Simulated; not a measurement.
# GaAs (model cell, started as rocksalt type): from the cell to its phonons

Aim: the vibrations of GaAs (model cell, started as rocksalt type), their spectra, and whether the structure is stable.

Calculated with an electronic-structure code; DFT PBE, scalar-relativistic, plane waves, PAW; PAW set soft_1.

The structure was built from a prototype and need not be the compound's stable phase.

## Step 1: The starting structure

The structure is cubic, space group Fm-3m (No. 225). Conventional cell: a = 5.340 Å, b = 5.340 Å, c = 5.340 Å, α = 90.00°, β = 90.00°, γ = 90.00°. Ga has 6 As at 2.67 Å nearest. Nearest to As lie 6 Ga at 2.67 Å. Farther neighbours are not listed.

Structure file:

```cif
data_structure
_symmetry_space_group_name_H-M 'Fm-3m'
_symmetry_Int_Tables_number 225
_cell_length_a 5.3400
_cell_length_b 5.3400
_cell_length_c 5.3400
_cell_angle_alpha 90.000
_cell_angle_beta 90.000
_cell_angle_gamma 90.000
_cell_volume 152.27
loop_
_atom_site_label
_atom_site_type_symbol
_atom_site_symmetry_multiplicity
_atom_site_Wyckoff_symbol
_atom_site_fract_x
_atom_site_fract_y
_atom_site_fract_z
_atom_site_occupancy
Ga1 Ga 4 a 0.00000 0.00000 0.00000 1
As1 As 4 b 0.50000 0.00000 0.00000 1
```

## Step 2: Bringing the structure to rest

Harmonic phonons are second derivatives at a point where the forces vanish, and they are wanted at zero stress, so atoms and cell are relaxed first.

File input.yaml:

```yaml
crystal:
  lattice:
    - [0.0, 2.67, 2.67]
    - [2.67, 0.0, 2.67]
    - [2.67, 2.67, 0.0]
  atoms:
    - { symbol: Ga, position: [0.0, 0.0, 0.0] }
    - { symbol: As, position: [0.5, 0.5, 0.5] }
kpoints:
  mp_grid: { grid: [14, 14, 14] }
hamiltonian:
  xc: pbe
  pseudopotentials: { kind: paw, paw: { folder: soft_1 } }
scf:
  occupations: { method: gaussian, width: 0.1 }
output:
  forces: true
  stress: true
  eigenvalues: true
  write_density: true
  write_potential: true
  elf: true
  volumetric_format: npy
relax:
  adjacent_minimum: "off"
  f_tol: 0.005
  max_steps: 80
  cell: { stress_tol: 0.05 }
```

Run with:

```sh
dft run input.yaml --threads 4 --pin off --max-ram 10240MiB --backend cpu --events-out ev --progress --plain --runs-dir out
```

Numbers of over 12 decimals in the logs are rounded to 6 here.

Log:

```text
Engine: dft, x86_64-unknown-linux-gnu
Pseudopotentials: kind: paw
Pseudopotential: Ga, paw, valence charge 13, recommended cutoff 420 eV (normal), soft_1/Ga.paw
Pseudopotential: As, paw, valence charge 15, recommended cutoff 420 eV (normal), soft_1/As.paw
Functional definition: PBE
  parameter kappa = 0.804
  parameter beta = 0.066725
  exchange = pbe_x(kappa = kappa, mu = beta*pi^2/3)
  correlation = pbe_c(beta = beta)
Crystal: 2 atoms, lattice volume = 38.068 Å³
Basis set: ecut = 420 eV, 725 PW (Γ), exchange–correlation on 54×54×54 points (8 copies of the dense FFT grid, shifted against one another)
Bands: 18, of which v1, the nominal top of the filled ones, is band 14 counted from 1 (13 counted from 0)
Symmetry: 48 space group operations
Space group: Fm-3m (ITA 225), of the structure as read, at distance tolerance 3.4e-5 Å
k-points: 104 of 2744
Non-local potential: Ga, projectors of the file, l = 0: 2, l = 1: 2, l = 2: 3, l = 3: 1
Non-local potential: As, projectors of the file, l = 0: 2, l = 1: 2, l = 2: 3, l = 3: 1
PAW form: soft (Blöchl's): semilocal exchange-correlation on the pseudo side does not see the compensation charge
PAW one-centre angular grid: Ga, 590 points (default); XC on 64 Gauss nodes
PAW one-centre angular grid: As, 590 points (default); XC on 64 Gauss nodes
Initial density: superposition of atomic densities (chi_scale 0.1, normalization cell, long waves kept (reshape's long-wave potential 0.00 eV rms))
Initial wavefunctions: pseudopotential atomic-orbital guess
Functional: x = pbe(κ = 0.804, μ = 0.219515), c = pbe(β = 0.066725)
SCF iter   1: F=—  HF=-8639.255128 eV  |F-HF|=—  |Δ(HF+E_count)|=         —  Δρ=3.61e-2  dr2=1.97e-1  ethr=3.10e-3  ⟨swp⟩=5.2  Hψ=8571  notcnv=0
preconditioner: auto → Kerker (q_TF=auto, 2.592 Å⁻¹)  [metal: Δε(μ)=0.014 eV  Ē_g=15.686 eV  σ=0.100 eV  W_gap=0.08  n_scr=14 (ndim 8)  ℏωp=25.5 eV  f_vac=0.000  D(μ)=1.57/eV (n_scr^D=14)]
SCF iter   2: F=—  HF=-8639.224807 eV  |F-HF|=—  |Δ(HF+E_count)|=   3.03e-2  Δρ=2.05e-2  dr2=6.81e-2  ethr=7.04e-4  ⟨swp⟩=2.0  Hψ=3088  notcnv=0  defer=2
SCF iter   3: F=—  HF=-8639.209958 eV  |F-HF|=—  |Δ(HF+E_count)|=   1.48e-2  Δρ=2.56e-3  dr2=2.23e-3  ethr=2.43e-4  ⟨swp⟩=3.0  Hψ=3710  notcnv=0  defer=2
SCF iter   4: F=—  HF=-8639.208805 eV  |F-HF|=—  |Δ(HF+E_count)|=   1.15e-3  Δρ=1.63e-3  dr2=6.88e-4  ethr=7.98e-6  ⟨swp⟩=2.0  Hψ=3329  notcnv=0  defer=2
SCF iter   5: F=—  HF=-8639.209524 eV  |F-HF|=—  |Δ(HF+E_count)|=   7.18e-4  Δρ=4.54e-4  dr2=8.89e-5  ethr=2.46e-6  ⟨swp⟩=2.4  Hψ=3235  notcnv=0  defer=2
SCF iter   6: F=—  HF=-8639.209514 eV  |F-HF|=—  |Δ(HF+E_count)|=   1.01e-5  Δρ=2.34e-4  dr2=2.27e-5  ethr=3.17e-7  ⟨swp⟩=2.0  Hψ=3320  notcnv=0  defer=2
SCF iter   7: F=—  HF=-8639.209538 eV  |F-HF|=—  |Δ(HF+E_count)|=   2.44e-5  Δρ=7.87e-5  dr2=2.87e-6  ethr=8.10e-8  ⟨swp⟩=2.0  Hψ=3307  notcnv=0  defer=2
SCF iter   8: F=—  HF=-8639.209538 eV  |F-HF|=—  |Δ(HF+E_count)|=   2.33e-7  Δρ=1.91e-5  dr2=1.78e-7  ethr=1.02e-8  ⟨swp⟩=2.0  Hψ=3331  notcnv=0  defer=2
SCF iter   9: F=-8639.209538 eV  HF=-8639.209538 eV  |F-HF|=5.00e-9  |Δ(HF+E_count)|=   2.53e-8  Δρ=4.09e-6  dr2=6.69e-9  ethr=3.57e-10  ⟨swp⟩=8.4  Hψ=13034  notcnv=0
SCF 1 converged in 9 iterations: F = -8639.209538 eV  dr2 = 6.69e-9
  greatest PAW one-centre occupation: 0.999 electrons in one spin orbital (limit 2), on the As atom at site 1 (counted from 0), in its partial waves of l = 2
relax step   1: F+E_penalty+E_count = -8639.20953829 eV  Δ(F+E_penalty+E_count) = +0.000e0 eV  max|allowed force component| = 5.226e-30 eV/Å  Δτ_max = 0.0000 Å  P = +2.156 GPa  Ω = 38.068 Å³  (9 SCF iters, dr2 threshold 1.00e-7 eV, accepted)
Crystal: 2 atoms, lattice volume = 39.304 Å³
Basis set: ecut = 420 eV, 749 PW (Γ), exchange–correlation on 54×54×54 points (8 copies of the dense FFT grid, shifted against one another)
Initial density: handed on by an earlier stage of this run
Initial wavefunctions: those handed on with the density
iter 1 solved again at ethr=1.24e-6 eV; its pass at ethr=3.10e-3 eV (dr2=3.46e-4 eV) is discarded
SCF iter   1: F=—  HF=-8639.216379 eV  |F-HF|=—  |Δ(HF+E_count)|=         —  Δρ=1.25e-3  dr2=3.35e-4  ethr=1.24e-6  ⟨swp⟩=2.0  Hψ=11775  notcnv=0
preconditioner: auto → Kerker (q_TF=auto, 2.578 Å⁻¹)  [metal: Δε(μ)=0.017 eV  Ē_g=15.362 eV  σ=0.100 eV  W_gap=0.10  n_scr=14 (ndim 8)  ℏωp=25.1 eV  f_vac=0.000  D(μ)=1.67/eV (n_scr^D=14)]
SCF iter   2: F=—  HF=-8639.216402 eV  |F-HF|=—  |Δ(HF+E_count)|=   2.25e-5  Δρ=7.41e-4  dr2=1.36e-4  ethr=1.20e-6  ⟨swp⟩=1.0  Hψ=1872  notcnv=0
SCF iter   3: F=—  HF=-8639.216438 eV  |F-HF|=—  |Δ(HF+E_count)|=   3.66e-5  Δρ=1.45e-4  dr2=1.01e-5  ethr=4.85e-7  ⟨swp⟩=2.7  Hψ=3142  notcnv=0
SCF iter   4: F=—  HF=-8639.216441 eV  |F-HF|=—  |Δ(HF+E_count)|=   2.93e-6  Δρ=1.01e-4  dr2=3.50e-6  ethr=3.61e-8  ⟨swp⟩=2.0  Hψ=3285  notcnv=0
SCF iter   5: F=—  HF=-8639.216443 eV  |F-HF|=—  |Δ(HF+E_count)|=   2.23e-6  Δρ=3.17e-5  dr2=4.05e-7  ethr=1.25e-8  ⟨swp⟩=2.0  Hψ=2776  notcnv=0
SCF iter   6: F=-8639.216443 eV  HF=-8639.216443 eV  |F-HF|=3.37e-9  |Δ(HF+E_count)|=   1.21e-8  Δρ=1.12e-5  dr2=4.30e-8  ethr=7.14e-10  ⟨swp⟩=8.9  Hψ=13806  notcnv=0
SCF 2 converged in 6 iterations: F = -8639.216443 eV  dr2 = 4.30e-8
relax step   2: F+E_penalty+E_count = -8639.21644339 eV  Δ(F+E_penalty+E_count) = -6.905e-3 eV  max|allowed force component| = 2.769e-30 eV/Å  Δτ_max = 0.0000 Å  P = -0.206 GPa  Ω = 39.304 Å³  energy of the carried Pulay correction = -3.424e-4 eV  (6 SCF iters, dr2 threshold 2.00e-7 eV, accepted)
Crystal: 2 atoms, lattice volume = 39.193 Å³
iter 1 solved again at ethr=9.47e-9 eV; its pass at ethr=3.10e-3 eV (dr2=2.65e-6 eV) is discarded
SCF iter   1: F=—  HF=-8639.216546 eV  |F-HF|=—  |Δ(HF+E_count)|=         —  Δρ=1.07e-4  dr2=2.29e-6  ethr=9.47e-9  ⟨swp⟩=3.0  Hψ=11195  notcnv=0
preconditioner: auto → Kerker (q_TF=auto, 2.580 Å⁻¹)  [metal: Δε(μ)=0.021 eV  Ē_g=15.383 eV  σ=0.100 eV  W_gap=0.12  n_scr=14 (ndim 8)  ℏωp=25.2 eV  f_vac=0.000  D(μ)=1.66/eV (n_scr^D=14)]
SCF iter   2: F=—  HF=-8639.216549 eV  |F-HF|=—  |Δ(HF+E_count)|=   2.25e-6  Δρ=6.13e-5  dr2=8.79e-7  ethr=8.18e-9  ⟨swp⟩=1.0  Hψ=1872  notcnv=0
SCF iter   3: F=-8639.216549 eV  HF=-8639.216549 eV  |F-HF|=6.59e-8  |Δ(HF+E_count)|=   2.22e-7  Δρ=1.22e-5  dr2=6.35e-8  ethr=3.81e-10  ⟨swp⟩=5.8  Hψ=12030  notcnv=0
SCF 3 converged in 3 iterations: F = -8639.216549 eV  dr2 = 6.35e-8
relax step   3: F+E_penalty+E_count = -8639.21654880 eV  Δ(F+E_penalty+E_count) = -1.054e-4 eV  max|allowed force component| = 1.039e-29 eV/Å  Δτ_max = 0.0000 Å  P = -0.009 GPa  Ω = 39.193 Å³  energy of the carried Pulay correction = -3.121e-4 eV  (3 SCF iters, dr2 threshold 1.07e-7 eV, accepted)
Initial wavefunctions: pseudopotential atomic-orbital guess (no wavefunctions were taken with the density)
iter 1 solved again at ethr=6.81e-8 eV; its pass at ethr=3.10e-3 eV (dr2=1.91e-5 eV) is discarded
SCF iter   1: F=—  HF=-8639.216414 eV  |F-HF|=—  |Δ(HF+E_count)|=         —  Δρ=3.80e-4  dr2=1.53e-6  ethr=6.81e-8  ⟨swp⟩=2.7  Hψ=13208  notcnv=0
SCF iter   2: F=—  HF=-8639.216746 eV  |F-HF|=—  |Δ(HF+E_count)|=   3.32e-4  Δρ=1.95e-4  dr2=5.77e-7  ethr=5.46e-9  ⟨swp⟩=2.6  Hψ=2800  notcnv=0
SCF iter   3: F=—  HF=-8639.216860 eV  |F-HF|=—  |Δ(HF+E_count)|=   1.14e-4  Δρ=1.41e-5  dr2=1.32e-8  ethr=2.06e-9  ⟨swp⟩=2.0  Hψ=2662  notcnv=0
SCF iter   4: F=—  HF=-8639.216860 eV  |F-HF|=—  |Δ(HF+E_count)|=   2.72e-7  Δρ=8.02e-6  dr2=6.02e-9  ethr=4.73e-11  ⟨swp⟩=2.8  Hψ=2933  notcnv=0
SCF iter   5: F=—  HF=-8639.216860 eV  |F-HF|=—  |Δ(HF+E_count)|=   1.67e-7  Δρ=1.47e-6  dr2=9.23e-10  ethr=2.15e-11  ⟨swp⟩=2.0  Hψ=2775  notcnv=0
SCF iter   6: F=—  HF=-8639.216860 eV  |F-HF|=—  |Δ(HF+E_count)|=  4.22e-10  Δρ=5.03e-7  dr2=1.10e-10  ethr=3.30e-12  ⟨swp⟩=2.0  Hψ=3331  notcnv=0
SCF iter   7: F=—  HF=-8639.216860 eV  |F-HF|=—  |Δ(HF+E_count)|=  3.27e-11  Δρ=3.08e-7  dr2=3.93e-11  ethr=1.00e-12  ⟨swp⟩=5.9  Hψ=8826  notcnv=0
SCF iter   8: F=-8639.216860 eV  HF=-8639.216860 eV  |F-HF|=1.64e-11  |Δ(HF+E_count)|=  6.91e-11  Δρ=1.19e-7  dr2=2.79e-12  ethr=1.00e-12  ⟨swp⟩=5.0  Hψ=8016  notcnv=0
SCF 4 converged in 8 iterations: F = -8639.216860 eV  dr2 = 2.79e-12
relax step   4: F+E_penalty+E_count = -8639.21686028 eV  Δ(F+E_penalty+E_count) = -3.115e-4 eV  max|allowed force component| = 2.079e-30 eV/Å  Δτ_max = 0.0000 Å  P = -0.011 GPa  Ω = 39.193 Å³  stress off target by 1.10e-2 GPa  SCF on the basis re-selected at this cell (its energy is not comparable with the rows above)  (8 SCF iters)
basis re-selected at this cell: Δ(F+E_penalty+E_count) = -3.115e-4 eV, ΔP = -0.002 GPa vs the last step (what re-selecting the basis moved, of the pressure what is left beyond the Pulay correction that the steps carried, after the strain that the cell walked since its last selection, with what the two solves' SCF thresholds leave and, on support functions, any second-order correction that the steps lacked; it is no m [...]
SCF converged after 8 iterations
Free energy (F): -8639.216860 eV
Harris-Foulkes:  -8639.216860 eV  (|F-HF|=1.64e-11)
Internal energy: -8639.208573 eV  (E = F + TS)
E sigma→0 (E₀):  -8639.212717 eV
Entropy (-TS):   -0.008287 eV (-4.144 meV/atom)
Fermi energy:    9.820942 eV
--- Per-component energies (eV) ---
  E_band       = -267.354573
  E_kinetic    = 207.971118
  E_local      = -3144.215456  (includes V_loc(G=0)·N_el)
  E_nonlocal   = -487.952443
  E_hartree    = 1900.447210
  E_xc         = -133.530443
  E_vxc        = -129.427452  (∫ρ·V_xc dr)
  E_paw        = -4002.387727  (= ΣΔE_a)
  E_vpaw       = -514.624512  (= ΣTr[D̂ρ^β])
  E_aug_tail   = -0.000209  (compensation charges beyond the density's cutoff)
  E_ewald      = -2979.540624
  E_smearing   = -0.008287  (= −TS)
  E_closure    = 0.000000  (closes the sum)
  Σ components = -8639.216860   (vs F -8639.216860, Δ=0.00e0)
--- Forces (eV/Å), atoms counted from 1 ---
  atom   1  Ga     0.00000000    -0.00000000     0.00000000
  atom   2  As    -0.00000000     0.00000000     0.00000000
  max |Σ_I F_I| component: 3.73e-30 eV/Å
--- Stress (GPa, compression-positive) ---
       -0.011032       0.000000       0.000000
        0.000000      -0.011032       0.000000
        0.000000       0.000000      -0.011032
  P = ⅓ Tr σ = -0.0110 GPa (-0.110 kbar)
--- Band table (eV; the first three rows and the last of 104) ---
  k-point 0: bands = [... 10 lower, -3.2474, 9.6995, 9.8715, 9.8715, 9.8715, 17.1656, 17.1656, 17.1656]
  k-point 1: bands = [... 10 lower, -3.1798, 8.5136, 9.8666, 9.8666, 10.9023, 16.6896, 16.8159, 16.8159]
  k-point 2: bands = [... 10 lower, -2.9786, 7.1805, 9.8591, 9.8591, 11.7474, 15.8674, 15.8674, 16.0505]
  k-point 103: bands = [... 10 lower, -0.0156, 4.2364, 5.2325, 5.8294, 11.6962, 14.4279, 16.5868, 18.3764]
--- Relaxed structure (3 steps of the walk, 3 accepted, 1 SCFs on fresh bases) ---
  F+E_penalty+E_count = -8639.21686028 eV   max|allowed force component| = 2.079e-30 eV/Å   (the final SCF, on the basis selected at the relaxed cell)
  cell:  # Å, volume = 39.1930 Å³
    - [0, 2.696038, 2.696038]
    - [2.696038, 0, 2.696038]
    - [2.696038, 2.696038, 0]
  atoms:
    - { symbol: Ga, position: [0, 0, 0] }
    - { symbol: As, position: [0.5, 0.5, 0.5] }
```

Wall time 3.2 s (4 threads of AMD EPYC 9R14 (Zen 4), shared host); peak memory 0.49 GiB; 11 s of CPU time.

Step by step:

```tsv
step	energy less that of the first step (eV)	largest force component (eV/Å)	pressure (GPa)	volume (Å³)
1	0.0000	0.0000	2.16	38.07
2	-0.0069	0.0000	-0.21	39.30
3	-0.0070	0.0000	-0.01	39.19
4*	-0.0073	0.0000	-0.01	39.19
```

Relaxation steps marked * repeat the geometry before them on a plane-wave basis chosen anew for their cell, so energy and pressure can jump there.

The run keeps the 48 symmetry operations that it works with, so distortions that break them were not tested.

```tsv
conventional cell, symmetrised	before	after	change
a (Å)	5.340	5.392	+1.0 %
b (Å)	5.340	5.392	+1.0 %
c (Å)	5.340	5.392	+1.0 %
volume (Å³/atom)	19.03	19.60	+3.0 %
```

Final coordinates:

```
Ga As
1.0
     0.00000    2.69604    2.69604
     2.69604    0.00000    2.69604
     2.69604    2.69604    0.00000
Ga As
1 1
Cartesian
  0.0000 0.0000 0.0000
  2.6960 2.6960 2.6960
```

This step gave:

```
pressure          : -0.01103 GPa
volume per atom   : 19.60 Å³
gap on the k-mesh : 0 eV
```

Electrostatic potential energy in the ac plane of the conventional cell at fractional y = 0.000, with atoms of Ga and As within 0.2 Å of it. With pseudopotentials it is smooth inside the atoms' cores, unlike the true potential.

Values in eV, 14 rows by 15 columns, each cell a mean:
```
42 22  1  7  6 -6  6 30 19 -4  1  8  3  8 37
10  2  4 10 10  1 -6 -3 -5 -4  7 10  7  1  7
 3  6 10 12 12 10  5  1  3  8 11 12 11  8  4
 7  9 11 12 12 11  9  7  8 10 12 13 12 10  8
-5 -1  7 11 11  7  2  1  1  5 10 11 10  3 -4
 9 -3 -2  8  8  1 10 26 19  2  5  9  4 -6  4
40 12 -6  6  6  2 30 45 42 12  2  8 -1 -2 30
30  6 -5  7  7  1 23 42 36  8  3  8  0 -4 20
-3 -6  2 10 10  3  3 10  7  1  7 10  7 -4 -4
 1  5 10 12 12 10  6  3  4  8 11 12 11  7  2
 7  9 11 12 12 11  9  7  8 10 12 12 12 10  8
 1  2  7 11 11  7 -1 -5 -4  3 10 11 10  4  1
26 10  2  8  8 -3 -3  9  4 -6  4  9  5  2 20
45 29  2  6  5 -6 13 41 29 -2 -1  8  2 12 43
```
Columns run along a (5.4 Å; values clipped at the 3rd and 97th percentile), rows up along c (5.4 Å), edges of the conventional cell, whose origin can differ from the input's. Atoms in or near the plane, at fractional coordinates: Ga at (0.00, 0.00), Ga at (0.50, 0.50), As at (0.50, 0.00), As at (0.00, 0.50).

ELF in the ac plane of the conventional cell at fractional y = 0.000, with atoms of Ga and As within 0.2 Å of it. It is the smooth field of the valence electrons, not physical close to the nuclei.

Values, 14 rows by 15 columns, each cell a mean:
```
0.05 0.13 0.27 0.42 0.62 0.63 0.38 0.17 0.25 0.55 0.66 0.53 0.32 0.20 0.07
0.20 0.25 0.28 0.35 0.50 0.62 0.60 0.52 0.57 0.63 0.58 0.41 0.29 0.26 0.21
0.35 0.33 0.28 0.22 0.29 0.49 0.62 0.67 0.66 0.57 0.38 0.22 0.24 0.31 0.34
0.61 0.54 0.37 0.20 0.18 0.32 0.45 0.49 0.47 0.38 0.23 0.16 0.27 0.47 0.58
0.65 0.64 0.56 0.38 0.27 0.28 0.28 0.28 0.28 0.28 0.26 0.30 0.48 0.62 0.65
0.36 0.51 0.63 0.56 0.38 0.27 0.20 0.11 0.14 0.24 0.31 0.48 0.63 0.61 0.42
0.13 0.32 0.63 0.64 0.42 0.26 0.09 0.12 0.05 0.19 0.32 0.55 0.67 0.50 0.17
0.17 0.40 0.64 0.62 0.41 0.26 0.12 0.05 0.07 0.21 0.32 0.53 0.66 0.54 0.24
0.53 0.61 0.62 0.50 0.34 0.27 0.24 0.20 0.22 0.26 0.30 0.42 0.57 0.62 0.55
0.67 0.62 0.48 0.28 0.21 0.28 0.33 0.35 0.34 0.31 0.24 0.23 0.39 0.57 0.66
0.49 0.44 0.31 0.18 0.20 0.37 0.54 0.61 0.58 0.47 0.27 0.17 0.24 0.39 0.48
0.28 0.28 0.27 0.27 0.38 0.57 0.65 0.65 0.65 0.61 0.47 0.31 0.27 0.28 0.28
0.11 0.19 0.27 0.38 0.57 0.64 0.52 0.36 0.42 0.60 0.62 0.48 0.31 0.24 0.14
0.13 0.10 0.26 0.43 0.64 0.63 0.31 0.12 0.18 0.51 0.67 0.55 0.32 0.18 0.04
```
Columns run along a (5.4 Å), rows up along c (5.4 Å), edges of the conventional cell, whose origin can differ from the input's. Atoms in or near the plane, at fractional coordinates: Ga at (0.00, 0.00), Ga at (0.50, 0.50), As at (0.50, 0.00), As at (0.00, 0.50).

Valence density in the ac plane of the conventional cell at fractional y = 0.000, with atoms of Ga and As within 0.2 Å of it. It is the smooth field of the valence electrons, not physical close to the nuclei.

Ten steps, logarithmic in the rise over the least value, from '_' (0 e/Å³) to '@' (34 e/Å³), each cell a mean:
```
%%++..__..::**%%##--..__..--##
--::______..::==--..______..--
..__________......__________..
..____________..____________..
::..________......________..::
**==..____..--**++::____..::++
@@**::....::**@@%%==......==%%
%%**::..__..++%%##--..__..--##
==::..____..::----..____....--
....__________....__________..
..____________....____________
....________..::::..________..
**--..____..==**++::..____::++
@@**::....::##@@%%==......==%%
```
Columns run along a (5.4 Å), rows up along c (5.4 Å), edges of the conventional cell, whose origin can differ from the input's. Atoms in or near the plane, at fractional coordinates: Ga at (0.00, 0.00), Ga at (0.50, 0.50), As at (0.50, 0.00), As at (0.00, 0.50).

In this step the volume went from 19.03 to 19.60 Å³/atom.

## Step 3: Tight relaxation

Phonons need a cell at rest on their own settings, so the relaxation is repeated with tight tolerances on forces and stress, using the mesh and the filling of the phonon run that follows.

File input.yaml:

```yaml
crystal:
  lattice:
    - [0.0, 2.6960382748, 2.6960382748]
    - [2.6960382748, 0.0, 2.6960382748]
    - [2.6960382748, 2.6960382748, 0.0]
  atoms:
    - { symbol: Ga, position: [0.0, 0.0, 0.0] }
    - { symbol: As, position: [0.5, 0.5, 0.5] }
kpoints:
  mp_grid: { grid: [16, 16, 16] }
hamiltonian:
  xc: pbe
  pseudopotentials: { kind: paw, paw: { folder: soft_1 } }
scf:
  occupations: { method: methfessel_paxton, width: 0.2 }
output:
  forces: true
  stress: true
  eigenvalues: true
relax:
  adjacent_minimum: "off"
  f_tol: 0.001
  max_steps: 60
  cell: { stress_tol: 0.01 }
```

Log:

```text
[...]
Crystal: 2 atoms, lattice volume = 39.193 Å³
Basis set: ecut = 420 eV, 749 PW (Γ), exchange–correlation on 54×54×54 points (8 copies of the dense FFT grid, shifted against one another)
Bands: 18, of which v1, the nominal top of the filled ones, is band 14 counted from 1 (13 counted from 0)
Symmetry: 48 space group operations
[...]
k-points: 145 of 4096
[...]
k-point 144: bands = [... 10 lower, -0.0028, 4.1870, 5.5219, 5.5219, 12.1858, 13.9172, 17.4734, 17.4734]
--- Relaxed structure (2 steps of the walk, 2 accepted, 1 SCFs on fresh bases) ---
[...]
cell:  # Å, volume = 39.1721 Å³
    - [0, 2.695559, 2.695559]
    - [2.695559, 0, 2.695559]
    - [2.695559, 2.695559, 0]
  atoms:
    - { symbol: Ga, position: [0, 0, 0] }
    - { symbol: As, position: [0.5, 0.5, 0.5] }
[key lines of the parts left out:]
SCF converged after 6 iterations
Free energy (F): -8639.223063 eV
Fermi energy:    9.834941 eV
P = ⅓ Tr σ = 0.0056 GPa (0.056 kbar)
```

Wall time 3 s (4 threads); peak memory 0.52 GiB; 10 s of CPU time.

Little changed from the start: no atom moved by 0.005 Å and no cell edge by 0.1 %.

Numbers from this step:

* pressure: 0.005584 GPa
* volume per atom: 19.59 Å³

The forces vanish by symmetry and the pressure is 0.006 GPa, within the tolerances set. The cell now holds 19.59 Å³/atom.

(Continued in part 2 of 2.)

[Logs are printed without paths, hosts, clocks, repeated set-up lines and the standing remarks that a program may print on its own settings, such as how far it seeks lower states.]

[Hosts, paths, dates, database ids (printed as entryN), source tags and the programs' standing remarks are cut or masked in the printed files.]
